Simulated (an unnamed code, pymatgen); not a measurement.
## Indexing a powder pattern

The list is the powder pattern of one crystalline phase, taken with X-rays of λ = 0.8266 Å. It contains Ge, Ti and B. Its calculated density is 5.15 g/cm³.

Calculated pattern (pymatgen): kinematic powder X-ray diffraction, neutral independent atoms without anomalous dispersion, Lorentz-polarisation factor of an unpolarised beam without monochromator, no thermal factor. Listed are lines of intensity 1 or more between 0° and 45°.

```
2θ (°)      I
 7.182    5.5
17.258   21.7
17.633    2.9
18.714    4.2
20.393  100.0
21.661   16.3
25.050    5.5
27.827   15.0
29.019    1.6
30.124   22.7
31.008    1.5
34.923    2.7
36.653   16.3
37.242   13.8
37.409   17.8
39.567    1.4
41.470    4.0
42.320    2.8
44.141    2.2
44.149    1.7
```

Find the lattice, the cell and the symmetry.

A cell with hexagonal axes accounts for every line: 1/d² = 4(h² + hk + k²)/(3a²) + l²/c². Least squares over the listed lines gives 4/(3a²) = 0.131779 and 1/c² = 0.005742 Å⁻².

```
2θ (°)  1/d² obs     hkl  1/d² calc
 7.182   0.02297     002    0.02297
17.258   0.13178     100    0.13178
17.633   0.13753     101    0.13752
18.714   0.15475     102    0.15475
20.393   0.18346     103    0.18346
21.661   0.20670     006    0.20671
25.050   0.27533     105    0.27532
27.827   0.33849     106    0.33848
29.019   0.36747     008    0.36748
30.124   0.39533     110    0.39534
31.008   0.41830     112    0.41830
34.923   0.52711     200    0.52712
36.653   0.57879     203    0.57879
37.242   0.59688     109    0.59687
37.409   0.60205     116    0.60204
39.567   0.67066     205    0.67066
41.470   0.73382     206    0.73382
42.320   0.76282     118    0.76281
44.141   0.82653  1 0 11    0.82654
44.149   0.82682  0 0 12    0.82682
```

Cell: a = 3.1809 Å, c = 13.1970 Å; volume 115.6 Å³.

In the true structure no condition holds for general hkl: the lattice is primitive. Further conditions: hhl: l=2n (conditions on zones mark glide planes, those on rows screw axes). Absences alone leave P31c, P-31c, P6_3mc, P-62c and P6_3/mmc; intensities must choose among them.

The cell's mass is ρV/1.6605 = 358 u, which 2 × Ti2GeB (179.19 u each) matches.

The pattern was computed from this structure, Ti2GeB, P6_3/mmc (no. 194):

```
site  atom    x    y       z
  2d    Ge  1/3  2/3     3/4
  4f    Ti  2/3  1/3  0.9082
  2a     B    0    0       0
```

A made-up structure: cell and coordinates come from a PBE relaxation of a made-up starting structure.

Wall times of the underlying runs (Ti2GeB), all on 4 threads of Intel Xeon at 2.60GHz (Ice Lake), shared host:

| program | run | level | atoms | k-mesh | cutoff | wall time |
| --- | --- | --- | --- | --- | --- | --- |
| pymatgen | X-ray powder pattern | – | – | – | – | 1.8 s |
| unnamed code | cell relaxation | PBE | 8 | 10×10×2 | 420 eV | 12 s |

[Logs are printed without paths, hosts, clocks, repeated set-up lines and the standing remarks that a program may print on its own settings, such as how far it seeks lower states.]

[A formula made up here can match a known compound.]
